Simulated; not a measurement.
## Simulated STM of Ag(111)-c(4x2)-Na, fcc site

Wanted: filled- and empty-state images of Ag(111)-c(4x2)-Na, fcc site.

Calculated with an electronic-structure code; plane-wave DFT, PBE, built-in PAW, in the first sound run; inputs show where later runs differ.

### 1. Starting point

The cell holds 17 atoms: 16 Ag and 1 Na. Its edges and angles: a = 5.784 Å, b = 5.009 Å, c = 26.781 Å, α = 90.0°, β = 90.0°, γ = 90.0°. Vacuum lies along c.

### 2. Relaxation

The structure is relaxed first, because levels and dipoles at a surface follow the positions of the outer atoms.

The input, input.yaml:

```yaml
crystal:
  lattice:
    - [5.7841334701, 0.0, 0.0]
    - [0.0, 5.009206524, 0.0]
    - [0.0, 0.0, 26.7805609316]
  atoms:
    - { symbol: Ag, position: [0.0, 0.0, 0.3173943974] }
    - { symbol: Ag, position: [0.25, 0.5, 0.3173943974] }
    - { symbol: Ag, position: [0.5, 0.0, 0.3173943974] }
    - { symbol: Ag, position: [0.75, 0.5, 0.3173943974] }
    - { symbol: Ag, position: [0.0, 0.66666667, 0.4055688986] }
    - { symbol: Ag, position: [0.25, 0.16666667, 0.4055688986] }
    - { symbol: Ag, position: [0.5, 0.66666667, 0.4055688986] }
    - { symbol: Ag, position: [0.75, 0.16666667, 0.4055688986] }
    - { symbol: Ag, position: [0.0, 0.33333333, 0.4937433998] }
    - { symbol: Ag, position: [0.25, 0.83333333, 0.4937433998] }
    - { symbol: Ag, position: [0.5, 0.33333333, 0.4937433998] }
    - { symbol: Ag, position: [0.75, 0.83333333, 0.4937433998] }
    - { symbol: Ag, position: [0.0, 0.0, 0.5819179009] }
    - { symbol: Ag, position: [0.25, 0.5, 0.5819179009] }
    - { symbol: Ag, position: [0.5, 0.0, 0.5819179009] }
    - { symbol: Ag, position: [0.75, 0.5, 0.5819179009] }
    - { symbol: Na, position: [0.25, 0.1666666667, 0.6826056026] }
kpoints:
  mp_grid: { grid: [5, 6, 1] }
hamiltonian:
  xc: pbe
scf:
  occupations: { method: fermi_dirac, width: 0.1 }
  convergence: { dr2_threshold: 1.0e-08 }
efield:
  axis: 3
  dipole_correction: true
  ramp_position: 0.97
  ramp_width: 0.06
relax:
  f_tol: 0.015
  max_steps: 90
  constraints: [{ sites: [0, 1, 2, 3, 4, 5, 6, 7] }]
output:
  write_potential: true
  write_density: true
  volumetric_format: npy
```

Launch:

```sh
> dft run input.yaml --threads 4 --pin off --max-ram 12288MiB --backend cpu --events-out ev --progress --plain --runs-dir out
```

Numbers of over 12 decimals in the logs are rounded to 6 here.

What it wrote:

```text
Engine: dft, x86_64-unknown-linux-gnu
Pseudopotentials: kind: paw
Pseudopotential: Ag, paw, valence charge 19, recommended cutoff 420 eV (normal), Ag.paw
Pseudopotential: Na, paw, valence charge 9, recommended cutoff 420 eV (normal), Na.paw
Functional definition: PBE
  parameter kappa = 0.804
  parameter beta = 0.066725
  exchange = pbe_x(kappa = kappa, mu = beta*pi^2/3)
  correlation = pbe_c(beta = beta)
Crystal: 17 atoms, lattice volume = 775.938 Å³
Basis set: ecut = 420 eV, 15211 PW (Γ), exchange–correlation on 80×72×360 points (8 copies of the dense FFT grid, shifted against one another)
Bands: 188, of which v1, the nominal top of the filled ones, is band 157 counted from 1 (156 counted from 0)
Symmetry: 2 space group operations
Space group: Pm (ITA 6), of the structure as read, at distance tolerance 9.2e-5 Å
k-points: 12 of 30 (time reversal used)
Non-local potential: Ag, projectors of the file, l = 0: 3, l = 1: 2, l = 2: 2, l = 3: 1
Non-local potential: Na, projectors of the file, l = 0: 3, l = 1: 2, l = 2: 1
PAW form: soft (Blöchl's): semilocal exchange-correlation on the pseudo side does not see the compensation charge
PAW one-centre angular grid: Ag, 590 points (default); XC on 64 Gauss nodes
PAW one-centre angular grid: Na, 110 points (default); XC on 64 Gauss nodes
Initial density: superposition of atomic densities (neutral atoms: chi_scale 0, normalization atom), corrected by the library's trained network
Initial wavefunctions: pseudopotential atomic-orbital guess
Functional: x = pbe(κ = 0.804, μ = 0.219515), c = pbe(β = 0.066725)
SCF iter   1: F=—  HF=-122932.893708 eV  |F-HF|=—  |Δ(HF+E_count)|=         —  Δρ=1.25e-3  dr2=7.45e-2  ethr=1.77e-3  p=0.399 e·Å  D=9.29e-2 V/Å  ΔV_dip=-2.49 eV  dr2_dipole=2.27e-4  V_vac-E_F(+/−)=1.93/4.42 eV  ⟨swp⟩=6.3  Hψ=8695  notcnv=0  defer=126
efield: sawtooth ramp at fractional position 0.9700 (set: `efield.ramp_position`, or a place that a band, a saddle search or an elastic batch's reference lends), width 0.0600; the density the first Hamiltonian is built on has a dipole p = 0.399 e·Å; the dipole correction subtracts the counter field D = 9.29e-2 V/Å, which shifts the + side's vacuum level by -2.49 eV against the − side's; the planar-averaged density in the ramp window peaks in size at 7.6e-6 e/Å³
preconditioner: auto → LDOS  [metal: Δε(μ)=0.028 eV  Ē_g=9.055 eV  σ=0.100 eV  W_gap=0.07  n_scr=160 (ndim 8)  ℏωp=18.0 eV  f_vac=0.586  D(μ)=6.12/eV (n_scr^D=20)  β→1.0]
SCF iter   2: F=—  HF=-122932.902653 eV  |F-HF|=—  |Δ(HF+E_count)|=   8.94e-3  Δρ=8.91e-4  dr2=8.45e-3  ethr=2.38e-5  p=0.393 e·Å  D=9.16e-2 V/Å  ΔV_dip=-2.45 eV  dr2_dipole=2.59e-5  V_vac-E_F(+/−)=2.00/4.45 eV  ⟨swp⟩=2.4  Hψ=4687  notcnv=0  defer=186
SCF iter   3: F=—  HF=-122932.901974 eV  |F-HF|=—  |Δ(HF+E_count)|=   6.79e-4  Δρ=5.78e-4  dr2=3.73e-3  ethr=2.70e-6  p=0.393 e·Å  D=9.17e-2 V/Å  ΔV_dip=-2.46 eV  dr2_dipole=4.73e-5  V_vac-E_F(+/−)=2.01/4.46 eV  ⟨swp⟩=2.1  Hψ=3966  notcnv=0  defer=186
SCF iter   4: F=—  HF=-122932.901316 eV  |F-HF|=—  |Δ(HF+E_count)|=   6.58e-4  Δρ=1.45e-4  dr2=4.09e-4  ethr=1.19e-6  p=0.393 e·Å  D=9.16e-2 V/Å  ΔV_dip=-2.45 eV  dr2_dipole=1.47e-6  V_vac-E_F(+/−)=2.01/4.46 eV  ⟨swp⟩=2.0  Hψ=3112  notcnv=0  defer=186
SCF iter   5: F=—  HF=-122932.901250 eV  |F-HF|=—  |Δ(HF+E_count)|=   6.59e-5  Δρ=4.81e-5  dr2=2.30e-5  ethr=1.31e-7  p=0.393 e·Å  D=9.16e-2 V/Å  ΔV_dip=-2.45 eV  dr2_dipole=4.37e-7  V_vac-E_F(+/−)=2.01/4.46 eV  ⟨swp⟩=2.0  Hψ=3115  notcnv=0  defer=186
SCF iter   6: F=—  HF=-122932.901094 eV  |F-HF|=—  |Δ(HF+E_count)|=   1.56e-4  Δρ=8.33e-6  dr2=1.49e-6  ethr=7.35e-9  p=0.392 e·Å  D=9.15e-2 V/Å  ΔV_dip=-2.45 eV  dr2_dipole=5.03e-7  V_vac-E_F(+/−)=2.01/4.46 eV  ⟨swp⟩=2.2  Hψ=3672  notcnv=0  defer=184
SCF iter   7: F=—  HF=-122932.901095 eV  |F-HF|=—  |Δ(HF+E_count)|=   5.74e-7  Δρ=4.17e-6  dr2=3.79e-7  ethr=4.75e-10  p=0.392 e·Å  D=9.14e-2 V/Å  ΔV_dip=-2.45 eV  dr2_dipole=2.03e-7  V_vac-E_F(+/−)=2.01/4.46 eV  ⟨swp⟩=2.5  Hψ=3157  notcnv=0  defer=184
SCF iter   8: F=—  HF=-122932.901095 eV  |F-HF|=—  |Δ(HF+E_count)|=   2.19e-7  Δρ=1.87e-6  dr2=5.26e-8  ethr=1.21e-10  p=0.392 e·Å  D=9.14e-2 V/Å  ΔV_dip=-2.45 eV  dr2_dipole=1.38e-8  V_vac-E_F(+/−)=2.01/4.46 eV  ⟨swp⟩=2.7  Hψ=3140  notcnv=0  defer=184
SCF iter   9: F=-122932.901095 eV  HF=-122932.901095 eV  |F-HF|=9.02e-10  |Δ(HF+E_count)|=   1.57e-8  Δρ=6.09e-7  dr2=5.95e-9  ethr=3.19e-12  p=0.392 e·Å  D=9.14e-2 V/Å  ΔV_dip=-2.45 eV  dr2_dipole=1.08e-10  V_vac-E_F(+/−)=2.01/4.46 eV  ⟨swp⟩=9.0  Hψ=13265  notcnv=0
SCF 1 converged in 9 iterations: F = -122932.901095 eV  dr2 = 5.95e-9
  greatest PAW one-centre occupation: 1.000 electrons in one spin orbital (limit 2), on the Ag atom at site 13 (counted from 0), in its partial waves of l = 0
relax step   1: F+E_penalty+E_count = -122932.90109510 eV  Δ(F+E_penalty+E_count) = +0.000e0 eV  max|allowed force component| = 4.187e-1 eV/Å  Δτ_max = 0.0000 Å  (9 SCF iters, accepted)
Initial density: handed on by an earlier stage of this run
Initial wavefunctions: those handed on with the density
iter 1 solved again at ethr=2.68e-5 eV; its pass at ethr=3.10e-3 eV (dr2=8.40e-2 eV) is discarded
SCF iter   1: F=—  HF=-122932.996524 eV  |F-HF|=—  |Δ(HF+E_count)|=         —  Δρ=3.06e-3  dr2=8.79e-2  ethr=2.68e-5  p=0.392 e·Å  D=9.14e-2 V/Å  ΔV_dip=-2.45 eV  dr2_dipole=1.21e-2  V_vac-E_F(+/−)=2.02/4.47 eV  ⟨swp⟩=2.0  Hψ=8446  notcnv=0  defer=161
efield: sawtooth ramp at fractional position 0.9700 (set: `efield.ramp_position`, or a place that a band, a saddle search or an elastic batch's reference lends), width 0.0600; the density the first Hamiltonian is built on has a dipole p = 0.392 e·Å; the dipole correction subtracts the counter field D = 9.14e-2 V/Å, which shifts the + side's vacuum level by -2.45 eV against the − side's; the planar-averaged density in the ramp window peaks in size at 4.0e-6 e/Å³
preconditioner: auto → LDOS  [metal: Δε(μ)=0.016 eV  Ē_g=9.014 eV  σ=0.100 eV  W_gap=0.04  n_scr=160 (ndim 8)  ℏωp=18.0 eV  f_vac=0.583  D(μ)=6.20/eV (n_scr^D=20)  β→1.0]
SCF iter   2: F=—  HF=-122932.989012 eV  |F-HF|=—  |Δ(HF+E_count)|=   7.51e-3  Δρ=2.35e-3  dr2=8.50e-2  ethr=2.68e-5  p=0.389 e·Å  D=9.07e-2 V/Å  ΔV_dip=-2.43 eV  dr2_dipole=1.21e-2  V_vac-E_F(+/−)=2.03/4.46 eV  ⟨swp⟩=2.0  Hψ=3739  notcnv=0  defer=161
SCF iter   3: F=—  HF=-122932.972843 eV  |F-HF|=—  |Δ(HF+E_count)|=   1.62e-2  Δρ=3.39e-4  dr2=3.15e-3  ethr=2.68e-5  p=0.391 e·Å  D=9.12e-2 V/Å  ΔV_dip=-2.44 eV  dr2_dipole=4.27e-4  V_vac-E_F(+/−)=2.02/4.46 eV  ⟨swp⟩=2.0  Hψ=3367  notcnv=0  defer=161
[...]
SCF iter   1: F=—  HF=-122933.011971 eV  |F-HF|=—  |Δ(HF+E_count)|=         —  Δρ=4.37e-4  dr2=1.85e-3  ethr=2.10e-6  p=0.403 e·Å  D=9.39e-2 V/Å  ΔV_dip=-2.51 eV  dr2_dipole=2.38e-4  V_vac-E_F(+/−)=1.94/4.45 eV  ⟨swp⟩=3.8  Hψ=5357  notcnv=0  defer=196
efield: sawtooth ramp at fractional position 0.9700 (set: `efield.ramp_position`, or a place that a band, a saddle search or an elastic batch's reference lends), width 0.0600; the density the first Hamiltonian is built on has a dipole p = 0.403 e·Å; the dipole correction subtracts the counter field D = 9.39e-2 V/Å, which shifts the + side's vacuum level by -2.51 eV against the − side's; the planar-averaged density in the ramp window peaks in size at 2.1e-6 e/Å³
preconditioner: auto → LDOS  [metal: Δε(μ)=0.061 eV  Ē_g=9.066 eV  σ=0.100 eV  W_gap=0.15  n_scr=160 (ndim 8)  ℏωp=18.0 eV  f_vac=0.584  D(μ)=5.86/eV (n_scr^D=14)  β→1.0]
SCF iter   2: F=—  HF=-122933.011788 eV  |F-HF|=—  |Δ(HF+E_count)|=   1.83e-4  Δρ=3.45e-4  dr2=1.45e-3  ethr=5.90e-7  p=0.404 e·Å  D=9.42e-2 V/Å  ΔV_dip=-2.52 eV  dr2_dipole=5.38e-5  V_vac-E_F(+/−)=1.93/4.45 eV  ⟨swp⟩=2.0  Hψ=4130  notcnv=0  defer=196
SCF iter   3: F=—  HF=-122933.011434 eV  |F-HF|=—  |Δ(HF+E_count)|=   3.54e-4  Δρ=6.23e-5  dr2=3.32e-5  ethr=4.63e-7  p=0.403 e·Å  D=9.41e-2 V/Å  ΔV_dip=-2.52 eV  dr2_dipole=2.15e-6  V_vac-E_F(+/−)=1.93/4.45 eV  ⟨swp⟩=2.0  Hψ=3481  notcnv=0  defer=196
SCF iter   4: F=—  HF=-122933.011430 eV  |F-HF|=—  |Δ(HF+E_count)|=   3.97e-6  Δρ=3.97e-5  dr2=1.44e-5  ethr=1.06e-8  p=0.403 e·Å  D=9.39e-2 V/Å  ΔV_dip=-2.51 eV  dr2_dipole=5.40e-7  V_vac-E_F(+/−)=1.94/4.45 eV  ⟨swp⟩=3.0  Hψ=4115  notcnv=0  defer=196
SCF iter   5: F=—  HF=-122933.011307 eV  |F-HF|=—  |Δ(HF+E_count)|=   1.23e-4  Δρ=5.81e-6  dr2=1.02e-6  ethr=4.59e-9  p=0.402 e·Å  D=9.38e-2 V/Å  ΔV_dip=-2.51 eV  dr2_dipole=2.75e-7  V_vac-E_F(+/−)=1.94/4.45 eV  ⟨swp⟩=2.0  Hψ=3850  notcnv=0  defer=196
SCF iter   6: F=—  HF=-122933.011307 eV  |F-HF|=—  |Δ(HF+E_count)|=   2.59e-7  Δρ=6.38e-6  dr2=4.79e-7  ethr=3.27e-10  p=0.402 e·Å  D=9.37e-2 V/Å  ΔV_dip=-2.51 eV  dr2_dipole=4.82e-8  V_vac-E_F(+/−)=1.94/4.45 eV  ⟨swp⟩=2.3  Hψ=3318  notcnv=0  defer=196
SCF iter   7: F=—  HF=-122933.011307 eV  |F-HF|=—  |Δ(HF+E_count)|=   2.81e-8  Δρ=8.74e-7  dr2=2.28e-8  ethr=1.53e-10  p=0.402 e·Å  D=9.37e-2 V/Å  ΔV_dip=-2.51 eV  dr2_dipole=7.06e-9  V_vac-E_F(+/−)=1.94/4.45 eV  ⟨swp⟩=2.2  Hψ=3309  notcnv=0  defer=196
SCF iter   8: F=-122933.011307 eV  HF=-122933.011307 eV  |F-HF|=2.14e-9  |Δ(HF+E_count)|=   2.72e-9  Δρ=5.73e-7  dr2=3.43e-9  ethr=3.19e-12  p=0.402 e·Å  D=9.37e-2 V/Å  ΔV_dip=-2.51 eV  dr2_dipole=2.31e-10  V_vac-E_F(+/−)=1.94/4.45 eV  ⟨swp⟩=8.6  Hψ=13148  notcnv=0
SCF 4 converged in 8 iterations: F = -122933.011307 eV  dr2 = 3.43e-9
relax step   4: F+E_penalty+E_count = -122933.01130739 eV  Δ(F+E_penalty+E_count) = -1.069e-3 eV  max|allowed force component| = 8.154e-3 eV/Å  Δτ_max = 0.0305 Å  (8 SCF iters, accepted)
NSCF: frozen V_eff on 12 k-points
the band table was solved once a step of the walk had ended and its energy, with any forces and stress, was formed, with the checks that follow a solve (9918 applications of the Hamiltonian). They found nothing against the state; the energy, forces and stress were not computed again (output.eigenvalues in the input reference)
WARN: The output density's exchange-correlation potential varies sharply where the density is thin. Do not read a vacuum level from v_tot or v_xc, or from such a field of the output density. On a cell that repeats whose density bears no net charge and no dipole along the vacuum's axis use v_es (v_loc + v_h of the components); under efield.dipole_correction with no amplitude use v_es + v_field, which holds any externa [...]
SCF converged after 8 iterations
Free energy (F): -122933.011307 eV
Harris-Foulkes:  -122933.011307 eV  (|F-HF|=2.14e-9)
Internal energy: -122932.820196 eV  (E = F + TS)
E sigma→0 (E₀):  -122932.915752 eV
Entropy (-TS):   -0.191111 eV (-11.242 meV/atom)
Fermi energy:    4.287614 eV
Dipole field:    D = 0.093683 V/Å  (p = 0.401721 e·Å, saw-weighted, corrected)
Work function:   Φ+ = 1.9412 eV   Φ− = 4.4501 eV
Levels:          The Fermi level and band energies are counted from a zero that moves with the ramp; work functions are not
--- Per-component energies (eV) ---
  E_band       = -7906.334203
  E_kinetic    = 8555.784135
  E_local      = -584048.122781  (includes V_loc(G=0)·N_el)
  E_nonlocal   = 1396.626172
  E_hartree    = 288293.553431
  E_xc         = -2992.280787
  E_vxc        = -3801.864609  (∫ρ·V_xc dr)
  E_paw        = -62697.935475  (= ΣΔE_a)
  E_vpaw       = -6629.210296  (= ΣTr[D̂ρ^β])
  E_aug_tail   = 0.005176  (compensation charges beyond the density's cutoff)
  E_efield     = 0.018817  (sawtooth field / dipole correction)
  E_vefield    = 33.320874  (∫n·V_field dr)
  E_ewald      = 228559.531115
  E_smearing   = -0.191111  (= −TS)
  E_closure    = -0.000000  (closes the sum)
  Σ components = -122933.011307   (vs F -122933.011307, Δ=0.00e0)
--- Forces (eV/Å), atoms counted from 1 ---
  atom   1  Ag     0.00889681    -0.00228317    -0.14680401
  atom   2  Ag     0.00000000    -0.00264763    -0.14648989
  atom   3  Ag    -0.00889681    -0.00228317    -0.14680401
  atom   4  Ag     0.00000000    -0.00467107    -0.14975799
  atom   5  Ag    -0.01934953    -0.00707338     0.13537244
  atom   6  Ag     0.00000000     0.02020434     0.14874009
  atom   7  Ag     0.01934953    -0.00707338     0.13537244
  atom   8  Ag     0.00000000     0.00029516     0.16854961
  atom   9  Ag     0.00086092     0.00008352     0.00344423
  atom  10  Ag     0.00000000     0.00232678     0.00174952
  atom  11  Ag    -0.00086092     0.00008352     0.00344423
  atom  12  Ag     0.00000000    -0.00022322    -0.00102789
  atom  13  Ag    -0.00533612     0.00084548    -0.00599106
  atom  14  Ag     0.00000000     0.00815428    -0.00343829
  atom  15  Ag     0.00533612     0.00084548    -0.00599106
  atom  16  Ag     0.00000000    -0.00159273     0.00219500
  atom  17  Na     0.00000000    -0.00496941     0.00742269
  max |Σ_I F_I| component: 2.14e-5 eV/Å
--- Band table (eV; the first three rows and the last of 12) ---
  k-point 0: bands = [... 153 lower, 3.9787, 4.0476, 4.4070, 4.6863, 4.6872, 5.0825, 5.1380, 5.6274, ... 27 higher]
  k-point 1: bands = [... 153 lower, 3.6702, 4.0149, 4.0193, 4.3735, 4.7081, 4.7136, 5.0091, 5.3036, ... 27 higher]
  k-point 2: bands = [... 153 lower, 3.6367, 3.7447, 4.1922, 4.1942, 4.8428, 4.8646, 5.1002, 5.7304, ... 27 higher]
  k-point 11: bands = [... 153 lower, 2.2155, 2.7834, 2.8214, 3.4010, 3.4518, 4.2226, 4.2742, 5.3070, ... 27 higher]
--- Relaxed structure (4 steps of the walk, 4 accepted, 0 SCFs on fresh bases) ---
  F+E_penalty+E_count = -122933.01130739 eV   max|allowed force component| = 8.154e-3 eV/Å
  atoms:
    - { symbol: Ag, position: [0.0, 0.0, 0.3173943974] }
    - { symbol: Ag, position: [0.25, 0.5, 0.3173943974] }
    - { symbol: Ag, position: [0.5, 0.0, 0.3173943974] }
    - { symbol: Ag, position: [0.75, 0.5, 0.3173943974] }
    - { symbol: Ag, position: [0.0, 0.66666667, 0.4055688986] }
    - { symbol: Ag, position: [0.25, 0.16666667, 0.4055688986] }
    - { symbol: Ag, position: [0.5, 0.66666667, 0.4055688986] }
    - { symbol: Ag, position: [0.75, 0.16666667, 0.4055688986] }
    - { symbol: Ag, position: [-0.000749198, 0.337531, 0.495510] }
    - { symbol: Ag, position: [0.25, 0.836854, 0.494628] }
    - { symbol: Ag, position: [0.500749, 0.337531, 0.495510] }
    - { symbol: Ag, position: [0.75, 0.835010, 0.495501] }
    - { symbol: Ag, position: [-0.00188027, 0.00358421, 0.585155] }
    - { symbol: Ag, position: [0.25, 0.510390, 0.586076] }
    - { symbol: Ag, position: [0.501880, 0.00358421, 0.585155] }
    - { symbol: Ag, position: [0.75, 0.502407, 0.589162] }
    - { symbol: Na, position: [0.25, 0.168105, 0.675706] }
```

Elapsed: 2.1 min, on 4 threads of Intel Xeon Platinum 8488C (Sapphire Rapids), shared host; peak memory 3.3 GiB; 7.9 min of CPU time.

The steps of the relaxation:

```
step  energy less that of the first step (eV)  largest force component (eV/Å)
   1                                   0.0000                          0.4187
   2                                  -0.0717                          0.3450
   3                                  -0.1091                          0.0212
   4                                  -0.1102                          0.0082
```

The run keeps the 2 symmetry operations that it works with, so distortions that break them were not tested.

The atoms that moved most (Å):

```
atom      dx     dy      dz  length
Ag16   0.000  0.012   0.194   0.194
Na17   0.000  0.007  -0.185   0.185
Ag14   0.000  0.052   0.111   0.123
Ag13  -0.011  0.018   0.087   0.089
Ag15   0.011  0.018   0.087   0.089
Ag11   0.004  0.021   0.047   0.052
 Ag9  -0.004  0.021   0.047   0.052
Ag12   0.000  0.008   0.047   0.048
```

Numbers from this step:

```
energy at zero smearing        : -122932.9158 eV
work function, upper face      : 1.941 eV
work function, lower face      : 4.450 eV
dipole along the normal        : 0.4017 e·Å
step between the vacuum levels : -2.509 eV
```

The relaxation took 4 steps and lowered the energy by 0.11 eV; the largest force on the free atoms ends at 0.0082 eV/Å.

The work function of the upper face is 1.94 eV.

(Continued in part 2 of 3.)

[Logs are printed without paths, hosts, clocks, repeated set-up lines and the standing remarks that a program may print on its own settings, such as how far it seeks lower states.]

[Hosts, paths, dates, database ids (printed as entryN), source tags and the programs' standing remarks are cut or masked in the printed files.]
